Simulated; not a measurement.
# Dielectric response of BaO (110) films, part 2 of 5

Wanted: ε of rocksalt BaO (110) by finite fields on slabs, and the band edges against the vacuum where run.

Plane-wave DFT, PBE, built-in PAW (the session's first sound run).

So far, gap on the k-mesh (eV): step 2 (relaxing the film, 10 atoms, units 5) 1.38.

## 3. The relaxed film, single point, 10 atoms, units 5

The film was relaxed beforehand; a single point on the relaxed positions gives its levels and potential.

input.yaml

```yaml
crystal:
  lattice:
    - [3.91737157, 0.0, 0.0]
    - [0.0, 5.54, 0.0]
    - [0.0, 0.0, 25.8347431355]
  atoms:
    - { symbol: Ba, position: [0.5, 0.5, 0.3500243649] }
    - { symbol: O, position: [0.5, 0.0, 0.3574672427] }
    - { symbol: Ba, position: [0.0, 0.0, 0.4206558615] }
    - { symbol: O, position: [0.0, 0.5, 0.4161516178] }
    - { symbol: Ba, position: [0.5, 0.5, 0.5000000227] }
    - { symbol: O, position: [0.5, 0.0, 0.500000003] }
    - { symbol: Ba, position: [0.0, 0.0, 0.5793441362] }
    - { symbol: O, position: [0.0, 0.5, 0.5838483688] }
    - { symbol: Ba, position: [0.5, 0.5, 0.6499756306] }
    - { symbol: O, position: [0.5, 0.0, 0.6425327519] }
kpoints:
  mp_grid: { grid: [8, 6, 1] }
hamiltonian:
  xc: pbe
scf:
  occupations: { method: fixed }
  convergence: { dr2_threshold: 1.0e-09 }
efield:
  axis: 3
  dipole_correction: true
  ramp_position: 0.97
  ramp_width: 0.06
output:
  eigenvalues: true
  write_potential: true
  write_density: true
  volumetric_format: npy
```

On the command line:

```bash
$ dft run input.yaml --threads 8 --pin off --max-ram 12288MiB --backend cpu --events-out ev --progress --plain --runs-dir out
```

Numbers of over 12 decimals in the logs are rounded to 6 here.

The program printed:

```text
[...]
Crystal: 10 atoms, lattice volume = 560.672 Å³
Basis set: ecut = 420 eV, 10997 PW (Γ)
Bands: 50, of which v1, the nominal top of the filled ones, is band 40 counted from 1 (39 counted from 0)
Symmetry: 4 space group operations
k-points: 20 of 48
[...]
SCF iter   1: F=—  HF=-32595.589818 eV  |F-HF|=—  |Δ(HF+E_count)|=         —  Δρ=1.62e-3  dr2=3.12e-2  ethr=1.77e-3  p=0.000 e·Å  D=3.29e-8 V/Å  ΔV_dip=-0.00 eV  dr2_dipole=2.94e-13  V_vac-E_F(+/−)=2.88/2.88 eV  ⟨swp⟩=6.5  Hψ=4680  notcnv=0  defer=157
[...]
SCF iter  10: F=-32595.591493 eV  HF=-32595.591493 eV  |F-HF|=4.47e-10  |Δ(HF+E_count)|=   3.15e-9  Δρ=2.81e-7  dr2=5.00e-10  ethr=1.25e-12  p=0.000 e·Å  D=1.67e-7 V/Å  ΔV_dip=-0.00 eV  dr2_dipole=7.78e-17  V_vac-E_F(+/−)=2.60/2.60 eV  ⟨swp⟩=18.6  Hψ=6438  notcnv=0
SCF 1 converged in 10 iterations: F = -32595.591493 eV  dr2 = 5.00e-10
[...]
SCF converged after 10 iterations
Free energy (F): -32595.591493 eV
[...]
Internal energy: -32595.591493 eV  (E = F + TS)
E sigma→0 (E₀):  -32595.591493 eV
Fermi energy:    1.808826 eV
Dipole field:    D = 0.000000 V/Å  (p = 0.000001 e·Å, saw-weighted, corrected)
Work function:   Φ+ = 2.5969 eV   Φ− = 2.5968 eV
[...]
--- Band table (eV; the first three rows and the last of 20) ---
  k-point 0: bands = [... 36 lower, 1.3731, 1.4706, 1.5096, 1.7175, 3.1879, 3.3248, 3.5737, 4.4430, ... 6 higher]
  k-point 1: bands = [... 36 lower, 1.2337, 1.2942, 1.4012, 1.6926, 3.3109, 3.4366, 3.6301, 4.5762, ... 6 higher]
  k-point 2: bands = [... 36 lower, 0.8193, 1.2414, 1.3193, 1.6443, 3.5983, 3.7189, 3.7499, 4.7593, ... 6 higher]
  k-point 19: bands = [... 36 lower, 1.1667, 1.4201, 1.5886, 1.6836, 4.9438, 5.0055, 5.3838, 5.5877, ... 6 higher]
```

It took 12 s on 8 threads of Arm Neoverse V1, shared host; peak memory 1.7 GiB.

The column dr2 measures how far the density is from self-consistency, as an energy; F and HF (Harris–Foulkes) agree once it is small.

This step gave:

```
gap on the k-mesh             : 1.379 eV
dipole along the normal       : 5.39e-7 e·Å
electron affinity, upper face : 1.218 eV
```

Running mean over 1.959 Å of the planar mean; the ramp of the sawtooth is left out. Table of electron's electrostatic potential energy less the highest filled level by z:

| z (Å) | electron's electrostatic potential energy less the highest filled level (eV) |
| --- | --- |
| 4 | 2.60 |
| 5 | 2.59 |
| 6 | 2.57 |
| 7 | 2.33 |
| 8 | -0.246 |
| 9 | -3.91 |
| 10 | -5.10 |
| 11 | -4.13 |
| 12 | -3.78 |
| 13 | -4.29 |
| 14 | -3.73 |
| 15 | -4.25 |
| 16 | -5.05 |
| 17 | -3.59 |
| 18 | 0.459 |
| 19 | 2.42 |
| 20 | 2.58 |
| 21 | 2.59 |
| 22 | 2.60 |

The gap is 1.38 eV, with the valence edge 2.60 eV and the conduction edge 1.22 eV under the upper vacuum level.

## 4. Atoms held, 10 atoms, units 5, field 0.05 V/Å

A sawtooth potential applies the field, turning back in the middle of the vacuum. With the dipole correction the typed value is the field outside the slab. The induced dipole is small, so the SCF threshold is tight.

Edit input.yaml of step 3 so:

```diff
@@ -22,3 +22,3 @@
   occupations: { method: fixed }
-  convergence: { dr2_threshold: 1.0e-09 }
+  convergence: { dr2_threshold: 1.0e-10 }
 efield:
@@ -28,4 +28,4 @@
   ramp_width: 0.06
+  amplitude: 0.05
 output:
-  eigenvalues: true
   write_potential: true
```

The program printed:

```text
[...]
Crystal: 10 atoms, lattice volume = 560.672 Å³
Basis set: ecut = 420 eV, 10997 PW (Γ)
Bands: 50, of which v1, the nominal top of the filled ones, is band 40 counted from 1 (39 counted from 0)
Symmetry: 4 space group operations
k-points: 20 of 48
[...]
SCF iter   1: F=—  HF=-32612.784472 eV  |F-HF|=—  |Δ(HF+E_count)|=         —  Δρ=8.58e-2  dr2=6.17e1  ethr=3.10e-3  p=0.068 e·Å  D=2.19e-2 V/Å  ΔV_dip=-0.57 eV  dr2_dipole=6.76e-4  V_vac-E_F(+/−)=12.71/12.10 eV  ⟨swp⟩=8.2  Hψ=4660  notcnv=0  defer=157
[...]
SCF iter  16: F=-32595.592793 eV  HF=-32595.592793 eV  |F-HF|=0.00e0  |Δ(HF+E_count)|=  1.86e-10  Δρ=1.20e-7  dr2=5.06e-11  ethr=1.00e-12  p=0.052 e·Å  D=1.68e-2 V/Å  ΔV_dip=-0.43 eV  dr2_dipole=1.39e-13  V_vac-E_F(+/−)=2.95/2.20 eV  ⟨swp⟩=20.9  Hψ=6072  notcnv=0
SCF 1 converged in 16 iterations: F = -32595.592793 eV  dr2 = 5.06e-11
[...]
SCF converged after 16 iterations
[...]
Free energy (F): -32595.592793 eV
[...]
Internal energy: -32595.592793 eV  (E = F + TS)
E sigma→0 (E₀):  -32595.592793 eV
Fermi energy:    1.813170 eV
Dipole field:    D = 0.016789 V/Å  (p = 0.052021 e·Å, saw-weighted, corrected)
Work function:   not extracted (applied field tilts the vacuum); planar V_es + V_field profile in the machine report
[...]
--- Band table (eV; the first three rows and the last of 20) ---
  k-point 0: bands = [... 36 lower, 1.3744, 1.4497, 1.5311, 1.7196, 3.1260, 3.3810, 3.5730, 4.3605, ... 6 higher]
  k-point 1: bands = [... 36 lower, 1.2393, 1.2919, 1.4044, 1.6947, 3.2468, 3.4946, 3.6300, 4.4882, ... 6 higher]
  k-point 2: bands = [... 36 lower, 0.8206, 1.2391, 1.3206, 1.6464, 3.5395, 3.7344, 3.7877, 4.7315, ... 6 higher]
  k-point 19: bands = [... 36 lower, 1.1642, 1.4151, 1.5908, 1.6883, 4.8997, 5.0486, 5.3771, 5.5883, ... 6 higher]
```

Run time: 16 s. Hardware: 8 threads; peak memory 1.6 GiB.

This step gave:

* gap on the k-mesh: 1.313 eV
* dipole along the normal: 0.05202 e·Å

The dipole is 0.0520 e·Å, and the gap on the mesh 1.313 eV.

## 5. Single point, 10 atoms, units 5, field -0.05 V/Å

Edit input.yaml of step 4 so:

```diff
@@ -28,3 +28,3 @@
   ramp_width: 0.06
-  amplitude: 0.05
+  amplitude: -0.05
 output:
```

The program printed:

```text
[...]
Crystal: 10 atoms, lattice volume = 560.672 Å³
Basis set: ecut = 420 eV, 10997 PW (Γ)
Bands: 50, of which v1, the nominal top of the filled ones, is band 40 counted from 1 (39 counted from 0)
Symmetry: 4 space group operations
k-points: 20 of 48
[...]
k-point 0: bands = [... 36 lower, 1.3744, 1.4497, 1.5311, 1.7196, 3.1260, 3.3810, 3.5730, 4.3605, ... 6 higher]
  k-point 1: bands = [... 36 lower, 1.2393, 1.2919, 1.4044, 1.6947, 3.2468, 3.4946, 3.6300, 4.4882, ... 6 higher]
  k-point 2: bands = [... 36 lower, 0.8206, 1.2391, 1.3206, 1.6464, 3.5395, 3.7344, 3.7877, 4.7315, ... 6 higher]
  k-point 19: bands = [... 36 lower, 1.1642, 1.4151, 1.5908, 1.6883, 4.8997, 5.0486, 5.3771, 5.5883, ... 6 higher]
[key lines of the parts left out:]
SCF converged after 16 iterations
Free energy (F): -32595.592793 eV
Fermi energy:    1.813171 eV
Dipole field:    D = -0.016789 V/Å  (p = -0.052020 e·Å, saw-weighted, corrected)
```

Elapsed: 16 s, on 8 threads; peak memory 1.6 GiB; 2.1 min of CPU time.

The dipole is -0.0520 e·Å, and the gap on the mesh 1.313 eV.

## 6. Response with the atoms held, 10 atoms, units 5

This step: plane-wave DFT, PBE, built-in PAW; response to a field along the normal, atoms held.

The two fields give this film's response with the atoms held: the electronic part.

This step gave:

* equivalent conductor thickness p/(ε₀AE): 8.675 Å
* distance between the outer atoms: 7.749 Å
* thickness: 9.793 Å

Local field over the applied field, running mean. From the potentials at -0.05 and 0.05 V/Å; running mean over 1.959 Å, taken twice. Local field over applied field against z:

z (Å), local field over applied field and a bar from the least value:
```
      4.5      0.992 ##############################
      5.0      0.983 ##############################
      5.5      0.964 #############################
      6.0      0.928 ############################
      6.5      0.863 #########################
      7.0      0.759 ######################
      7.5      0.621 #################
      8.0      0.467 ###########
      8.5      0.325 ######
      9.0      0.223 ##
      9.5      0.168 
     10.0      0.159 
     10.5      0.181 #
     11.0      0.211 ##
     11.5      0.237 ###
     12.0      0.250 ###
     12.5      0.254 ###
     13.0      0.254 ###
     13.5      0.253 ###
     14.0      0.247 ###
     14.5      0.229 ###
     15.0      0.201 ##
     15.5      0.171 
     16.0      0.158 
     16.5      0.181 #
     17.0      0.251 ###
     17.5      0.368 ########
     18.0      0.518 #############
     18.5      0.670 ##################
     19.0      0.797 #######################
     19.5      0.888 ##########################
     20.0      0.943 ############################
     20.5      0.972 #############################
     21.0      0.986 ##############################
     21.5      0.994 ##############################
```

The induced electron density oscillates, so the rows of the table below give means over windows of 1 Å about each position, cut where the curve ends. Its maxima inside the range that stand out by 2 % of the span (Å: e/Å³ per V/Å): 8.0: 0.00304, 9.3: 9.2e-4, 10.2: -2.3e-4, 10.9: -3.4e-4, 12.2: 0.00111, 13.1: 1.1e-4, 14.4: 0.00104, 15.2: 7.3e-4, 16.1: 4.2e-4, 16.9: 1.1e-4. Its minima: 8.9: -1.1e-4, 9.8: -4.2e-4, 10.6: -7.3e-4, 11.5: -0.00104, 12.8: -1.1e-4, 13.6: -0.00111, 14.9: 3.4e-4, 15.6: 2.3e-4, 16.5: -9.2e-4, 17.8: -0.00304.

Electrons, planar mean, per unit field. The induced electron density by z; means over each step:

```
z (Å)  induced electron density (e/Å³ per V/Å)
    5                                   8.4e-5
    6                                   3.5e-4
    7                                  0.00128
    8                                  0.00263
    9                                   5.8e-4
   10                                  -3.0e-4
   11                                  -6.6e-4
   12                                   3.0e-4
   13                                  -1.4e-4
   14                                   2.1e-6
   15                                   5.8e-4
   16                                   1.4e-4
   17                                  -8.4e-4
   18                                 -0.00261
   19                                 -0.00104
   20                                  -2.8e-4
   21                                  -6.6e-5
```

By hand: between -0.05 and 0.05 V/Å the dipole changes by 0.1040 e·Å, a slope of 1.040 e·Å²/V. A perfect conductor of thickness t has p = ε₀AEt, so t = 180.95 × 1.040 / 21.702 = 8.67 Å (e/ε₀ = 180.95 V·Å, A in Å²).

The induced dipole is that of a conductor 8.67 Å thick.

## 7. Relaxing in the field, 10 atoms, field 0.05 V/Å

This step: plane-wave DFT, PBE, built-in PAW.

Now the atoms may follow the field. A weak field makes forces of meV/Å to tens of meV/Å, so the force tolerance is set well below the usual one.

Edit input.yaml of step 5 so:

```diff
@@ -28,3 +28,6 @@
   ramp_width: 0.06
-  amplitude: -0.05
+  amplitude: 0.05
+relax:
+  f_tol: 0.0006
+  max_steps: 70
 output:
```

The program printed:

```text
[...]
Crystal: 10 atoms, lattice volume = 560.672 Å³
Basis set: ecut = 420 eV, 10997 PW (Γ), exchange–correlation on 54×80×360 points (8 copies of the dense FFT grid, shifted against one another)
Bands: 50, of which v1, the nominal top of the filled ones, is band 40 counted from 1 (39 counted from 0)
Symmetry: 4 space group operations
k-points: 20 of 48
[...]
SCF iter   1: F=—  HF=-32612.783828 eV  |F-HF|=—  |Δ(HF+E_count)|=         —  Δρ=8.58e-2  dr2=6.17e1  ethr=3.10e-3  p=0.068 e·Å  D=2.19e-2 V/Å  ΔV_dip=-0.57 eV  dr2_dipole=6.76e-4  V_vac-E_F(+/−)=12.71/12.10 eV  ⟨swp⟩=8.2  Hψ=4660  notcnv=0  defer=157
[...]
SCF iter  16: F=-32595.592760 eV  HF=-32595.592760 eV  |F-HF|=4.37e-11  |Δ(HF+E_count)|=  1.42e-10  Δρ=1.16e-7  dr2=4.72e-11  ethr=1.00e-12  p=0.052 e·Å  D=1.68e-2 V/Å  ΔV_dip=-0.43 eV  dr2_dipole=1.79e-13  V_vac-E_F(+/−)=2.95/2.20 eV  ⟨swp⟩=6.2  Hψ=5689  notcnv=0
SCF 1 converged in 16 iterations: F = -32595.592760 eV  dr2 = 4.72e-11
[...]
relax step   1: F+E_penalty+E_count = -32595.59276028 eV  Δ(F+E_penalty+E_count) = +0.000e0 eV  max|allowed force component| = 3.314e-2 eV/Å  Δτ_max = 0.0000 Å  (16 SCF iters, accepted)
[...]
SCF iter  12: F=-32595.582552 eV  HF=-32595.582552 eV  |F-HF|=2.18e-11  |Δ(HF+E_count)|=  2.22e-10  Δρ=5.04e-8  dr2=1.05e-11  ethr=1.00e-12  p=0.134 e·Å  D=4.32e-2 V/Å  ΔV_dip=-1.12 eV  dr2_dipole=3.45e-14  V_vac-E_F(+/−)=2.54/2.47 eV  ⟨swp⟩=6.3  Hψ=5112  notcnv=0
SCF 2 converged in 12 iterations: F = -32595.582552 eV  dr2 = 1.05e-11
[...]
relax step   2: F+E_penalty+E_count = -32595.58255210 eV  Δ(F+E_penalty+E_count) = +1.021e-2 eV  max|allowed force component| = 2.342e-1 eV/Å  Δτ_max = 0.0373 Å  (12 SCF iters, rejected (line search))
SCF iter   1: F=—  HF=-32595.600187 eV  |F-HF|=—  |Δ(HF+E_count)|=         —  Δρ=1.05e-3  dr2=2.23e-2  ethr=2.99e-4  p=0.134 e·Å  D=4.32e-2 V/Å  ΔV_dip=-1.12 eV  dr2_dipole=1.05e-2  V_vac-E_F(+/−)=2.53/2.47 eV  ⟨swp⟩=5.2  Hψ=2092  notcnv=0  defer=160
[...]
SCF iter  11: F=-32595.593078 eV  HF=-32595.593078 eV  |F-HF|=1.75e-10  |Δ(HF+E_count)|=  5.60e-10  Δρ=1.67e-7  dr2=9.12e-11  ethr=1.00e-12  p=0.064 e·Å  D=2.08e-2 V/Å  ΔV_dip=-0.54 eV  dr2_dipole=6.19e-14  V_vac-E_F(+/−)=2.90/2.26 eV  ⟨swp⟩=6.9  Hψ=5177  notcnv=0
SCF 3 converged in 11 iterations: F = -32595.593078 eV  dr2 = 9.12e-11
relax step   3: F+E_penalty+E_count = -32595.59307762 eV  Δ(F+E_penalty+E_count) = -3.173e-4 eV  max|allowed force component| = 4.717e-3 eV/Å  Δτ_max = 0.0046 Å  (11 SCF iters, accepted)
[...]
relax step   4: F+E_penalty+E_count = -32595.59308066 eV  Δ(F+E_penalty+E_count) = -3.040e-6 eV  max|allowed force component| = 1.677e-3 eV/Å  Δτ_max = 0.0005 Å  (7 SCF iters, accepted)
[...]
relax step   5: F+E_penalty+E_count = -32595.59308134 eV  Δ(F+E_penalty+E_count) = -6.814e-7 eV  max|allowed force component| = 8.441e-4 eV/Å  Δτ_max = 0.0002 Å  (6 SCF iters, accepted)
SCF iter   1: F=—  HF=-32595.593082 eV  |F-HF|=—  |Δ(HF+E_count)|=         —  Δρ=4.92e-6  dr2=3.03e-7  ethr=2.25e-9  p=0.065 e·Å  D=2.09e-2 V/Å  ΔV_dip=-0.54 eV  dr2_dipole=2.17e-9  V_vac-E_F(+/−)=2.90/2.26 eV  ⟨swp⟩=2.0  Hψ=1620  notcnv=0  defer=135
[...]
SCF iter   6: F=-32595.593082 eV  HF=-32595.593082 eV  |F-HF|=1.09e-11  |Δ(HF+E_count)|=  3.27e-11  Δρ=1.08e-7  dr2=5.54e-11  ethr=1.00e-12  p=0.065 e·Å  D=2.09e-2 V/Å  ΔV_dip=-0.54 eV  dr2_dipole=7.30e-14  V_vac-E_F(+/−)=2.90/2.26 eV  ⟨swp⟩=6.6  Hψ=5003  notcnv=0
SCF 6 converged in 6 iterations: F = -32595.593082 eV  dr2 = 5.54e-11
relax step   6: F+E_penalty+E_count = -32595.59308152 eV  Δ(F+E_penalty+E_count) = -1.861e-7 eV  max|allowed force component| = 4.888e-4 eV/Å  Δτ_max = 0.0001 Å  (6 SCF iters, accepted)
NSCF: frozen V_eff on 20 k-points
[...]
SCF converged after 6 iterations
[...]
Free energy (F): -32595.593082 eV
[...]
Internal energy: -32595.593082 eV  (E = F + TS)
E sigma→0 (E₀):  -32595.593082 eV
Fermi energy:    1.808677 eV
Dipole field:    D = 0.020932 V/Å  (p = 0.064856 e·Å, saw-weighted, corrected)
Work function:   not extracted (applied field tilts the vacuum); planar V_es + V_field profile in the machine report
[...]
--- Forces (eV/Å), atoms counted from 1 ---
  atom   1  Ba     0.00000000    -0.00000000    -0.00013101
  atom   2  O      0.00000000     0.00000000     0.00002638
  atom   3  Ba     0.00000000    -0.00000000    -0.00009037
  atom   4  O      0.00000000     0.00000000     0.00048858
  atom   5  Ba     0.00000000    -0.00000000    -0.00016221
  atom   6  O      0.00000000    -0.00000000    -0.00021492
  atom   7  Ba     0.00000000    -0.00000000    -0.00016539
  atom   8  O      0.00000000     0.00000000     0.00048049
  atom   9  Ba     0.00000000    -0.00000000    -0.00023988
  atom  10  O      0.00000000     0.00000000     0.00000616
  max |Σ_I F_I| component: 2.17e-6 eV/Å
--- Band table (eV; the first three rows and the last of 20) ---
  k-point 0: bands = [... 36 lower, 1.3728, 1.4703, 1.5095, 1.7172, 3.1651, 3.3447, 3.5733, 4.3929, ... 6 higher]
  k-point 1: bands = [... 36 lower, 1.2335, 1.2941, 1.4009, 1.6924, 3.2870, 3.4577, 3.6297, 4.5223, ... 6 higher]
  k-point 2: bands = [... 36 lower, 0.8193, 1.2414, 1.3191, 1.6441, 3.5778, 3.7311, 3.7559, 4.7490, ... 6 higher]
  k-point 19: bands = [... 36 lower, 1.1665, 1.4199, 1.5883, 1.6836, 4.9373, 5.0137, 5.3835, 5.5876, ... 6 higher]
--- Relaxed structure (6 steps of the walk, 5 accepted, 0 SCFs on fresh bases) ---
  F+E_penalty+E_count = -32595.59308152 eV   max|allowed force component| = 4.888e-4 eV/Å
  atoms:
    - { symbol: Ba, position: [0.500000, 0.500000, 0.350140] }
    - { symbol: O, position: [0.500000, 0, 0.357312] }
    - { symbol: Ba, position: [0.0, 0, 0.420649] }
    - { symbol: O, position: [0.0, 0.500000, 0.416164] }
    - { symbol: Ba, position: [0.500000, 0.500000, 0.500155] }
    - { symbol: O, position: [0.500000, 0, 0.499829] }
    - { symbol: Ba, position: [0.0, 0, 0.579351] }
    - { symbol: O, position: [0.0, 0.500000, 0.583886] }
    - { symbol: Ba, position: [0.500000, 0.500000, 0.650117] }
    - { symbol: O, position: [0.500000, 0, 0.642396] }
```

Run time: 47 s. Hardware: 8 threads; peak memory 1.5 GiB.

Hardly anything moved in the relaxation; the energy changed by under 0.2 meV an atom.

Numbers from this step:

* gap on the k-mesh: 1.356 eV
* dipole along the normal: 0.06486 e·Å

The relaxation took 6 steps and lowered the energy by 3.2e-4 eV; the largest force on the free atoms ends at 4.9e-4 eV/Å.

The dipole is 0.0649 e·Å, and the gap on the mesh 1.356 eV.

## 8. Relaxing in the field, 10 atoms, field -0.05 V/Å

The opposite sign, again from the field-free geometry; the difference of the two cancels what relaxes without a field.

Edit input.yaml of step 7 so:

```diff
@@ -28,3 +28,3 @@
   ramp_width: 0.06
-  amplitude: 0.05
+  amplitude: -0.05
 relax:
```

The program printed:

```text
[...]
Crystal: 10 atoms, lattice volume = 560.672 Å³
Basis set: ecut = 420 eV, 10997 PW (Γ), exchange–correlation on 54×80×360 points (8 copies of the dense FFT grid, shifted against one another)
Bands: 50, of which v1, the nominal top of the filled ones, is band 40 counted from 1 (39 counted from 0)
Symmetry: 4 space group operations
k-points: 20 of 48
[...]
- { symbol: O, position: [0.500000, 0, 0.357607] }
    - { symbol: Ba, position: [0.0, 0, 0.420650] }
    - { symbol: O, position: [0.0, 0.500000, 0.416108] }
    - { symbol: Ba, position: [0.500000, 0.500000, 0.499847] }
    - { symbol: O, position: [0.500000, 0, 0.500179] }
    - { symbol: Ba, position: [0.0, 0, 0.579351] }
    - { symbol: O, position: [0.0, 0.500000, 0.583828] }
    - { symbol: Ba, position: [0.500000, 0.500000, 0.649858] }
    - { symbol: O, position: [0.500000, 0, 0.642691] }
[key lines of the parts left out:]
SCF converged after 6 iterations
Free energy (F): -32595.593082 eV
Fermi energy:    1.808669 eV
Dipole field:    D = -0.020930 V/Å  (p = -0.064851 e·Å, saw-weighted, corrected)
```

Run time: 52 s. Hardware: 8 threads; peak memory 1.5 GiB.

No atom moved by 0.005 Å in the relaxation.

The relaxation took 7 steps and lowered the energy by 3.2e-4 eV; the largest force on the free atoms ends at 1.6e-4 eV/Å.

The dipole is -0.0649 e·Å, and the gap on the mesh 1.356 eV.

## 9. Response with the atoms relaxed, 10 atoms, units 5

This step: plane-wave DFT, PBE, built-in PAW; response to a field along the normal, atoms relaxed.

The two relaxed runs give the static response.

This step gave:

```yaml
equivalent_conductor_thickness_p_eps_0ae: 10.81 Å
distance_between_the_outer_atoms: 7.750 Å
```

Local field over the applied field, running mean. From the potentials at -0.05 and 0.05 V/Å; running mean over 1.959 Å, taken twice. Local field over applied field against z:

```csv
z (Å),local field over applied field
4.5,0.993
5.0,0.985
5.5,0.971
6.0,0.952
6.5,0.922
7.0,0.779
7.5,0.561
8.0,0.284
8.5,-0.0314
9.0,-0.137
9.5,-0.126
10.0,0.0128
10.5,0.207
11.0,0.232
11.5,0.199
12.0,-0.0155
12.5,-0.193
13.0,-0.202
13.5,-0.166
14.0,0.0776
14.5,0.221
15.0,0.231
15.5,0.165
16.0,-0.0567
16.5,-0.138
17.0,-0.123
17.5,0.0583
18.0,0.388
18.5,0.637
19.0,0.840
19.5,0.938
20.0,0.958
20.5,0.977
21.0,0.988
21.5,0.995
```

The induced dipole is that of a conductor 10.81 Å thick.

(Continued in part 3 of 5.)

[Logs are printed without paths, hosts, clocks, repeated set-up lines and the standing remarks that a program may print on its own settings, such as how far it seeks lower states.]

[Hosts, paths, dates, database ids (printed as entryN), source tags and the programs' standing remarks are cut or masked in the printed files.]

[Maps of the electrostatic potential energy from the program leave out the sawtooth potential of an applied field or a dipole correction, so their vacuum need not be flat; planar profiles and work functions include it.]
